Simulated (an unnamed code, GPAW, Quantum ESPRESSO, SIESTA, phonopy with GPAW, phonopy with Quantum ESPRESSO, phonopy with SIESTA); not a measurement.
**AgSnI3 (Pm-3m): frozen phonons in the unit cell**

Wanted: relaxed cell and Γ modes of AgSnI3 (Pm-3m), from more than one program.

Method: DFT PBEsol, scalar-relativistic, plane waves, PAW (first level), in the unnamed code.

The structure was built from a prototype and need not be the compound's stable phase.

## 1. Set-up

The structure is cubic, space group Pm-3m (No. 221). Conventional cell: a = 6.072 Å, b = 6.072 Å, c = 6.072 Å, α = 90.00°, β = 90.00°, γ = 90.00°. Nearest to Ag lie 12 I at 4.29 Å. Nearest to Sn lie 6 I at 3.04 Å. I has 2 Sn at 3.04 Å nearest. Farther neighbours and most contacts between anions are not listed.

## 2. A probe with smearing

A cheap run with smearing and empty bands tells whether the crystal has a gap, which sets the smearing width and the k meshes later on.

input.yaml

```yaml
crystal:
  lattice:
    - [6.0722, 0.0, 0.0]
    - [0.0, 6.0722, 0.0]
    - [0.0, 0.0, 6.0722]
  atoms:
    - { symbol: Ag, position: [0.0, 0.0, 0.0] }
    - { symbol: Sn, position: [0.5, 0.5, 0.5] }
    - { symbol: I, position: [0.5, 0.5, 0.0] }
    - { symbol: I, position: [0.5, 0.0, 0.5] }
    - { symbol: I, position: [0.0, 0.5, 0.5] }
kpoints:
  mp_grid: { grid: [4, 4, 4] }
hamiltonian:
  xc: pbesol
scf:
  occupations: { method: gaussian, width: 0.1 }
output:
  forces: true
  stress: true
  eigenvalues: true
```

Run with:

```
> dft run input.yaml --threads 2 --pin off --max-ram 5120MiB --backend cpu --events-out ev --progress --plain --runs-dir out
```

Numbers of over 12 decimals in the logs are rounded to 6 here.

What it wrote:

```text
Engine: dft, aarch64-unknown-linux-gnu
Pseudopotentials: kind: paw
Pseudopotential: Ag, paw, valence charge 19, recommended cutoff 420 eV (normal), Ag.paw
Pseudopotential: Sn, paw, valence charge 14, recommended cutoff 420 eV (normal), Sn.paw
Pseudopotential: I, paw, valence charge 17, recommended cutoff 420 eV (normal), I.paw
Functional definition: PBEsol
  exchange = pbesol_x
  correlation = pbesol_c
Crystal: 5 atoms, lattice volume = 223.892 Å³
Basis set: ecut = 420 eV, 4385 PW (Γ), exchange–correlation on 90×90×90 points (8 copies of the dense FFT grid, shifted against one another)
Bands: 51, of which v1, the nominal top of the filled ones, is band 42 counted from 1 (41 counted from 0)
Symmetry: 48 space group operations
Space group: Pm-3m (ITA 221), of the structure as read, at distance tolerance 6.1e-5 Å
k-points: 10 of 64
Non-local potential: Ag, projectors of the file, l = 0: 3, l = 1: 2, l = 2: 2, l = 3: 1
[...]
--- Forces (eV/Å), atoms counted from 1 ---
  atom   1  Ag    -0.00000000     0.00000000     0.00000000
  atom   2  Sn     0.00000000    -0.00000000    -0.00000000
  atom   3  I      0.00000000     0.00000000     0.00000000
  atom   4  I      0.00000000    -0.00000000     0.00000000
  atom   5  I      0.00000000     0.00000000     0.00000000
  max |Σ_I F_I| component: 1.76e-28 eV/Å
--- Stress (GPa, compression-positive) ---
       -1.029102       0.000000       0.000000
        0.000000      -1.029102       0.000000
        0.000000       0.000000      -1.029102
  P = ⅓ Tr σ = -1.0291 GPa (-10.291 kbar)
--- Band table (eV; the first three rows and the last of 10) ---
  k-point 0: bands = [... 38 lower, 2.9414, 2.9859, 2.9859, 2.9859, 4.1931, 9.3151, 9.3151, 9.3151, ... 5 higher]
  k-point 1: bands = [... 38 lower, 2.8498, 2.8941, 3.0007, 3.0007, 4.7437, 8.1063, 8.6993, 9.1688, ... 5 higher]
  k-point 2: bands = [... 38 lower, 2.8496, 3.0359, 3.0359, 3.7112, 4.9398, 6.5860, 7.7433, 9.0835, ... 5 higher]
  k-point 9: bands = [... 38 lower, 3.6074, 3.6074, 3.6074, 4.3364, 5.4777, 5.4777, 5.4777, 5.5371, ... 5 higher]
[key lines of the parts left out:]
SCF converged after 7 iterations
Free energy (F): -35768.050141 eV
Fermi energy:    4.684894 eV
```

Wall time 3.1 s (2 threads of Arm Neoverse V2, shared host); peak memory 0.69 GiB.

Worked out from the results:

- pressure: -1.029 GPa
- volume per atom: 44.78 Å³
- gap on the k-mesh: 0 eV

No gap opens on this mesh, so smearing is kept; the start stands at -1.0 GPa.

## 3. Relaxing the cell and atoms

Harmonic phonons need atoms free of forces, and the cell at zero pressure is wanted, so the reference level first brings cell and atoms to rest.

input.yaml: that of step 2 with these lines changed.

```diff
@@ -12,3 +12,3 @@
 kpoints:
-  mp_grid: { grid: [4, 4, 4] }
+  mp_grid: { grid: [6, 6, 6] }
 hamiltonian:
@@ -21 +21,10 @@
   eigenvalues: true
+  write_density: true
+  write_potential: true
+  elf: true
+  volumetric_format: npy
+relax:
+  adjacent_minimum: "off"
+  f_tol: 0.005
+  max_steps: 80
+  cell: { stress_tol: 0.05 }
```

What it wrote:

```text
[...]
Crystal: 5 atoms, lattice volume = 223.892 Å³
Basis set: ecut = 420 eV, 4385 PW (Γ), exchange–correlation on 90×90×90 points (8 copies of the dense FFT grid, shifted against one another)
Bands: 51, of which v1, the nominal top of the filled ones, is band 42 counted from 1 (41 counted from 0)
Symmetry: 48 space group operations
[...]
k-points: 20 of 216
[...]
SCF iter   1: F=—  HF=-35768.125999 eV  |F-HF|=—  |Δ(HF+E_count)|=         —  Δρ=2.85e-3  dr2=2.29e-2  ethr=1.77e-3  ⟨swp⟩=8.2  Hψ=4293  notcnv=0  defer=22
[...]
SCF iter   7: F=-35768.118596 eV  HF=-35768.118596 eV  |F-HF|=1.72e-8  |Δ(HF+E_count)|=   1.93e-7  Δρ=2.50e-6  dr2=1.99e-8  ethr=1.19e-10  ⟨swp⟩=18.3  Hψ=7980  notcnv=0
SCF 1 converged in 7 iterations: F = -35768.118596 eV  dr2 = 1.99e-8
[...]
relax step   1: F+E_penalty+E_count = -35768.11859613 eV  Δ(F+E_penalty+E_count) = +0.000e0 eV  max|allowed force component| = 3.760e-29 eV/Å  Δτ_max = 0.0000 Å  P = -1.100 GPa  Ω = 223.892 Å³  (7 SCF iters, dr2 threshold 1.00e-7 eV, accepted)
[...]
relax step   2: F+E_penalty+E_count = -35768.15592530 eV  Δ(F+E_penalty+E_count) = -3.733e-2 eV  max|allowed force component| = 1.202e-29 eV/Å  Δτ_max = 0.0000 Å  P = -0.619 GPa  Ω = 217.157 Å³  energy of the carried Pulay correction = +9.185e-4 eV  (6 SCF iters, dr2 threshold 5.00e-7 eV, accepted)
[...]
relax step   4: F+E_penalty+E_count = -35768.17151859 eV  Δ(F+E_penalty+E_count) = -5.571e-5 eV  max|allowed force component| = 2.666e-29 eV/Å  Δτ_max = 0.0000 Å  P = -0.004 GPa  Ω = 209.888 Å³  energy of the carried Pulay correction = +1.951e-3 eV  (6 SCF iters, dr2 threshold 1.32e-8 eV, accepted)
[...]
relax step   5: F+E_penalty+E_count = -35768.16945729 eV  Δ(F+E_penalty+E_count) = +2.061e-3 eV  max|allowed force component| = 2.729e-29 eV/Å  Δτ_max = 0.0000 Å  P = -0.003 GPa  Ω = 209.888 Å³  stress off target by 2.69e-3 GPa  SCF on the basis re-selected at this cell (its energy is not comparable with the rows above)  (6 SCF iters)
basis re-selected at this cell: Δ(F+E_penalty+E_count) = +2.061e-3 eV, ΔP = +0.001 GPa vs the last step (what re-selecting the basis moved, of the pressure what is left beyond the Pulay correction that the steps carried, after the strain that the cell walked since its last selection, with what the two solves' SCF thresholds leave and, on support functions, any second-order correction that the steps lacked; it is no measure of the basis error at this ecutwfc). The dense FFT grid was sized anew with the basis: this SCF ran on 40×40×40 points, the steps before it on 45×45×45, so part of this shift can come from that change (see relax.cell in the input reference). [rest of the remark cut]
SCF converged after 6 iterations
Free energy (F): -35768.169457 eV
[...]
Internal energy: -35768.162559 eV  (E = F + TS)
E sigma→0 (E₀):  -35768.166008 eV
Entropy (-TS):   -0.006898 eV (-1.380 meV/atom)
Fermi energy:    5.243174 eV
[...]
--- Stress (GPa, compression-positive) ---
       -0.002693       0.000000      -0.000000
        0.000000      -0.002693       0.000000
       -0.000000       0.000000      -0.002693
  P = ⅓ Tr σ = -0.0027 GPa (-0.027 kbar)
--- Band table (eV; the first three rows and the last of 20) ---
  k-point 0: bands = [... 38 lower, 3.5232, 3.5835, 3.5835, 3.5835, 4.8064, 9.9062, 9.9062, 9.9062, ... 5 higher]
  k-point 1: bands = [... 38 lower, 3.4418, 3.4968, 3.5808, 3.5808, 5.1527, 9.5530, 9.8992, 9.8992, ... 5 higher]
  k-point 2: bands = [... 38 lower, 3.4467, 3.6223, 3.6223, 3.7261, 5.6880, 8.2074, 8.9456, 9.8206, ... 5 higher]
  k-point 19: bands = [... 38 lower, 4.2771, 4.2771, 4.2771, 4.9268, 6.2508, 6.2508, 6.2508, 6.6319, ... 5 higher]
--- Relaxed structure (4 steps of the walk, 4 accepted, 1 SCFs on fresh bases) ---
  F+E_penalty+E_count = -35768.16945729 eV   max|allowed force component| = 2.729e-29 eV/Å   (the final SCF, on the basis selected at the relaxed cell)
  cell:  # Å, volume = 209.8875 Å³
    - [5.942861, 0, 0]
    - [0, 5.942861, 0]
    - [0, 0, 5.942861]
  atoms:
    - { symbol: Ag, position: [0, 0, 0] }
    - { symbol: Sn, position: [0.5, 0.5, 0.5] }
    - { symbol: I, position: [0.5, 0.5, 0] }
    - { symbol: I, position: [0.5, 0, 0.5] }
    - { symbol: I, position: [0, 0.5, 0.5] }
```

It took 31 s on 2 threads; peak memory 0.75 GiB; 62 s of CPU time.

Step by step:

```tsv
step	energy less that of the first step (eV)	largest force component (eV/Å)	pressure (GPa)	volume (Å³)
1	0.0000	0.0000	-1.10	223.89
2	-0.0373	0.0000	-0.62	217.16
3	-0.0529	0.0000	0.07	209.07
4	-0.0529	0.0000	0.00	209.89
5*	-0.0509	0.0000	0.00	209.89
```

Relaxation steps marked * repeat the geometry before them on a plane-wave basis chosen anew for their cell, so energy and pressure can jump there.

The run keeps the 48 symmetry operations that it works with, so distortions that break them were not tested.

```tsv
conventional cell, symmetrised	before	after	change
a (Å)	6.072	5.943	-2.1 %
b (Å)	6.072	5.943	-2.1 %
c (Å)	6.072	5.943	-2.1 %
volume (Å³/atom)	44.78	41.98	-6.3 %
```

Final coordinates:

```xyz
5
Lattice="5.9429 0.0000 0.0000 0.0000 5.9429 0.0000 0.0000 0.0000 5.9429" Properties=species:S:1:pos:R:3 pbc="T T T"
Ag    0.0000    0.0000    0.0000
Sn    2.9714    2.9714    2.9714
I     2.9714    2.9714    0.0000
I     2.9714    0.0000    2.9714
I     0.0000    2.9714    2.9714
```

Numbers from this step:

| Item | Value |
| --- | --- |
| pressure | -0.002693 GPa |
| volume per atom | 41.98 Å³ |

## 4. Tight relaxation

Linear response wants forces and stress near zero, so the relaxation is tightened. Mesh or smearing change with it, which can move the cell a little.

input.yaml

```yaml
crystal:
  lattice:
    - [5.9428606845, 0.0, 0.0]
    - [0.0, 5.9428606845, 0.0]
    - [0.0, 0.0, 5.9428606845]
  atoms:
    - { symbol: Ag, position: [0.0, 0.0, 0.0] }
    - { symbol: Sn, position: [0.5, 0.5, 0.5] }
    - { symbol: I, position: [0.5, 0.5, 0.0] }
    - { symbol: I, position: [0.5, 0.0, 0.5] }
    - { symbol: I, position: [0.0, 0.5, 0.5] }
kpoints:
  mp_grid: { grid: [6, 6, 6] }
hamiltonian:
  xc: pbesol
scf:
  occupations: { method: methfessel_paxton, width: 0.15 }
output:
  forces: true
  stress: true
  eigenvalues: true
relax:
  adjacent_minimum: "off"
  f_tol: 0.001
  max_steps: 60
  cell: { stress_tol: 0.01 }
```

What it wrote:

```text
[...]
Crystal: 5 atoms, lattice volume = 209.888 Å³
Basis set: ecut = 420 eV, 4067 PW (Γ), exchange–correlation on 80×80×80 points (8 copies of the dense FFT grid, shifted against one another)
Bands: 51, of which v1, the nominal top of the filled ones, is band 42 counted from 1 (41 counted from 0)
Symmetry: 48 space group operations
[...]
k-points: 20 of 216
[...]
SCF iter   1: F=—  HF=-35768.173458 eV  |F-HF|=—  |Δ(HF+E_count)|=         —  Δρ=3.01e-3  dr2=2.55e-2  ethr=1.77e-3  ⟨swp⟩=8.6  Hψ=4355  notcnv=0  defer=3
[...]
SCF iter   7: F=-35768.165978 eV  HF=-35768.165978 eV  |F-HF|=8.35e-9  |Δ(HF+E_count)|=   3.59e-7  S|Δr|=    0.00e0  Δρ=2.76e-6  dr2=2.11e-8  ethr=1.19e-10  ⟨swp⟩=12.8  Hψ=5012  notcnv=0
SCF 1 converged in 7 iterations: F = -35768.165978 eV  dr2 = 2.11e-8
[...]
relax step   1: F+E_penalty+E_count = -35768.16597802 eV  Δ(F+E_penalty+E_count) = +0.000e0 eV  max|allowed force component| = 4.360e-29 eV/Å  Δτ_max = 0.0000 Å  P = +0.002 GPa  Ω = 209.888 Å³  (7 SCF iters, dr2 threshold 1.00e-7 eV, accepted)
[...]
eigensolver tolerance schedule: the retry pair's looser diagonalisation over-reported the residual by 10757.52 of it (diagonalisation noise at 2.63 of the residual, at the tolerance the schedule requests for it); recorded, not acted on — ethr = c·dr2/N_el stays at c = 1.0e-1
[...]
SCF 2 converged in 6 iterations: F = -35768.165978 eV  dr2 = 3.73e-13
relax step   2: F+E_penalty+E_count = -35768.16597803 eV  Δ(F+E_penalty+E_count) = -1.007e-8 eV  max|allowed force component| = 5.370e-29 eV/Å  Δτ_max = 0.0000 Å  P = +0.002 GPa  Ω = 209.888 Å³  stress off target by 2.11e-3 GPa  SCF on the basis re-selected at this cell (its energy is not comparable with the rows above)  (6 SCF iters)
basis re-selected at this cell: Δ(F+E_penalty+E_count) = -1.007e-8 eV, ΔP = -0.000 GPa vs the last step (what re-selecting the basis moved, of the pressure what is left beyond the Pulay correction that the steps carried, after the strain that the cell walked since its last selection, with what the two solves' SCF thresholds leave and, on support functions, any second-order correction that the steps lacked; it is no m [...]
SCF converged after 6 iterations
Stability not checked: this state was not tested for a lower state beside it, because cold or Methfessel-Paxton smearing, or corrected tetrahedra, fill the levels in a way that the test cannot read (fill_not_monotonic; see scf.lower_state_search)
Free energy (F): -35768.165978 eV
[...]
Internal energy: -35768.166539 eV  (E = F + TS)
E sigma→0 (E₀):  -35768.166118 eV
Entropy (-TS):   0.000561 eV (0.112 meV/atom)
Fermi energy:    5.241294 eV
[...]
--- Stress (GPa, compression-positive) ---
        0.002110       0.000000       0.000000
        0.000000       0.002110       0.000000
        0.000000      -0.000000       0.002110
  P = ⅓ Tr σ = 0.0021 GPa (0.021 kbar)
--- Band table (eV; the first three rows and the last of 20) ---
  k-point 0: bands = [... 38 lower, 3.5245, 3.5851, 3.5851, 3.5851, 4.8025, 9.9080, 9.9080, 9.9080, ... 5 higher]
  k-point 1: bands = [... 38 lower, 3.4428, 3.4979, 3.5822, 3.5822, 5.1496, 9.5518, 9.8995, 9.8995, ... 5 higher]
  k-point 2: bands = [... 38 lower, 3.4477, 3.6236, 3.6236, 3.7282, 5.6853, 8.2099, 8.9452, 9.8190, ... 5 higher]
  k-point 19: bands = [... 38 lower, 4.2784, 4.2784, 4.2784, 4.9227, 6.2551, 6.2551, 6.2551, 6.6357, ... 5 higher]
--- Relaxed structure (1 steps of the walk, 1 accepted, 1 SCFs on fresh bases) ---
[...]
cell:  # Å, volume = 209.8875 Å³
    - [5.9428606845, 0.0, 0.0]
    - [0.0, 5.9428606845, 0.0]
    - [0.0, 0.0, 5.9428606845]
  atoms:
    - { symbol: Ag, position: [0.0, 0.0, 0.0] }
    - { symbol: Sn, position: [0.5, 0.5, 0.5] }
    - { symbol: I, position: [0.5, 0.5, 0.0] }
    - { symbol: I, position: [0.5, 0.0, 0.5] }
    - { symbol: I, position: [0.0, 0.5, 0.5] }
```

Elapsed: 11 s, on 2 threads; peak memory 0.71 GiB; 22 s of CPU time.

Little changed from the start: no atom moved by 0.005 Å and no cell edge by 0.1 %.

Worked out from the results:

```yaml
pressure: 0.002110 GPa
```

The pressure is down to 0.002 GPa, small enough for phonons.

## 5. Linear response in the unnamed code

Linear response needs no supercell and no finite shift, so it serves as the reference.

input.yaml, the sections that differ from step 4:

```yaml
scf:
  occupations: { method: fermi_dirac, width: 0.1 }
output:
  eigenvalues: true
phonons:
  method: dfpt
# crystal, kpoints, hamiltonian: as in step 4
# relax: removed
```

What it wrote:

```text
zone centre: on kpoints.mp_grid the ground state, and the responses unless they are solved on pairs of k-points, stand on 64 of the mesh's 216 k-points, reduced under 8 symmetry operations, with k and −k counted as one. Each operation leaves every solved displacement unchanged or reverses it
[...]
Crystal: 5 atoms, lattice volume = 209.888 Å³
Basis set: ecut = 420 eV, 4067 PW (Γ), exchange–correlation on 80×80×80 points (8 copies of the dense FFT grid, shifted against one another)
Bands: 51, of which v1, the nominal top of the filled ones, is band 42 counted from 1 (41 counted from 0)
Symmetry: 48 space group operations
k-points: 64 of 216 (irreducible under 8 space group operations)
[...]
SCF iter   1: F=—  HF=-35768.194549 eV  |F-HF|=—  |Δ(HF+E_count)|=         —  Δρ=2.86e-3  dr2=1.74e-2  ethr=1.77e-3  ⟨swp⟩=8.4  Hψ=13887  notcnv=0  defer=71
[...]
SCF iter  10: F=-35768.189450 eV  HF=-35768.189450 eV  |F-HF|=0.00e0  |Δ(HF+E_count)|=    0.00e0  Δρ=1.68e-8  dr2=7.03e-13  ethr=1.00e-12  ⟨swp⟩=14.4  Hψ=17487  notcnv=0
SCF 1 converged in 10 iterations: F = -35768.189450 eV  dr2 = 7.03e-13
[...]
DFPT response loops at Γ: preconditioner auto → Kerker (q_TF=auto, 2.342 Å⁻¹) (partly filled bands, converged f_vac=0.133); β = 1.00, the filter's whole step (`scf.mixing.beta` (0.50) is not read by the response loops under this deck's `scf.mixing.preconditioner`; to damp them name `kerker` or `kerker_dos`, under which they read `scf.mixing.beta`, and type it under 1.00, their step now; both keys bind the ground state too); Broyden in place of MSR1
SCF converged after 10 iterations
Free energy (F): -35768.189450 eV
[...]
Internal energy: -35768.139814 eV  (E = F + TS)
E sigma→0 (E₀):  -35768.164632 eV
Entropy (-TS):   -0.049636 eV (-9.927 meV/atom)
Fermi energy:    5.248529 eV
[...]
--- Band table (eV; the first three rows and the last of 64) ---
  k-point 0: bands = [... 38 lower, 3.5161, 3.5750, 3.5750, 3.5750, 4.8291, 9.8963, 9.8963, 9.8963, ... 5 higher]
  k-point 1: bands = [... 38 lower, 3.4361, 3.4903, 3.5729, 3.5729, 5.1713, 9.5603, 9.8972, 9.8972, ... 5 higher]
  k-point 2: bands = [... 38 lower, 3.4413, 3.6150, 3.6150, 3.7135, 5.7039, 8.1926, 8.9489, 9.8300, ... 5 higher]
  k-point 63: bands = [... 38 lower, 4.2698, 4.2698, 4.2698, 4.9511, 6.2256, 6.2256, 6.2256, 6.6101, ... 5 higher]
--- Phonons (Γ-DFPT): 4 representative perturbations + reference, on 64 of 216 k-points (Σ response iterations 12) ---
  k mesh reduced under 8 symmetry operations, with k and −k counted as one. Each operation leaves every solved displacement unchanged or reverses it
  ASR residual: 2.129e-4 → 0.000e0 eV/Å²; symmetrization residual: 1.104e-4 eV/Å²
  ASR residual per site (eV/Å²): 2.13e-4 1.09e-4 1.84e-4 1.84e-4 1.84e-4
  Γ frequencies (cm⁻¹): -57.96 -57.96 -57.96 -23.22 -23.22 -23.22 0.00 0.00 0.00 26.84 26.84 26.84 108.59 108.59 108.59
  non-analytic LO–TO correction: not included (Born effective charges unavailable; polar crystals: no LO–TO splitting at Γ)
```

It took 2.3 min on 2 threads; peak memory 2.3 GiB.

Numbers from this step:

| Item | Value |
| --- | --- |
| sum-rule residual before enforcement | 2.13e-4 eV/Å² |
| highest optical zone-centre mode (no LO-TO term) | 108.6 cm⁻¹ |
| lowest optical zone-centre mode | -57.96 cm⁻¹ |

No LO-TO term; unit eigenvectors of the mass-weighted matrix. The modes at Γ (shares of kinetic energy by element, %) (negative means imaginary):

```tsv
mode	frequency (cm⁻¹)	symmetry	Ag %	Sn %	I %
1	-58.0	T1u	75	0	25
2	-58.0	T1u	75	0	25
3	-58.0	T1u	75	0	25
4	-23.2	T2u	0	0	100
5	-23.2	T2u	0	0	100
6	-23.2	T2u	0	0	100
7	0.0	T1u	18	20	63
8	0.0	T1u	18	20	63
9	0.0	T1u	18	20	63
10	26.8	T1u	7	51	42
11	26.8	T1u	7	51	42
12	26.8	T1u	7	51	42
13	108.6	T1u	0	29	71
14	108.6	T1u	0	29	71
15	108.6	T1u	0	29	71
```

Displacements in mode 3 (-58.0 cm⁻¹), the largest set to 1:
```
Ag1  0.00 -0.25  1.00
Sn2  0.00  0.00  0.00
I3   0.00  0.09 -0.12
I4   0.00  0.03 -0.36
I5   0.00  0.09 -0.36
```

Displacements in mode 14 (108.6 cm⁻¹), the largest set to 1:
```
Ag1  0.00  0.00 -0.01
Sn2  0.00 -0.12 -0.68
I3   0.00 -0.03  1.00
I4   0.00  0.17 -0.18
I5   0.00 -0.03 -0.18
```

The lowest optical mode at Γ is imaginary, 58i cm⁻¹.

(Part 1 of 3 ends here.)

[Host names and launcher messages were left out of these logs when they were recorded.]

[Logs are printed without paths, hosts, clocks, repeated set-up lines and the standing remarks that a program may print on its own settings, such as how far it seeks lower states.]

[Hosts, paths, dates, database ids (printed as entryN), source tags and the programs' standing remarks are cut or masked in the printed files.]

[This study's Quantum ESPRESSO runs used version 7.5.]
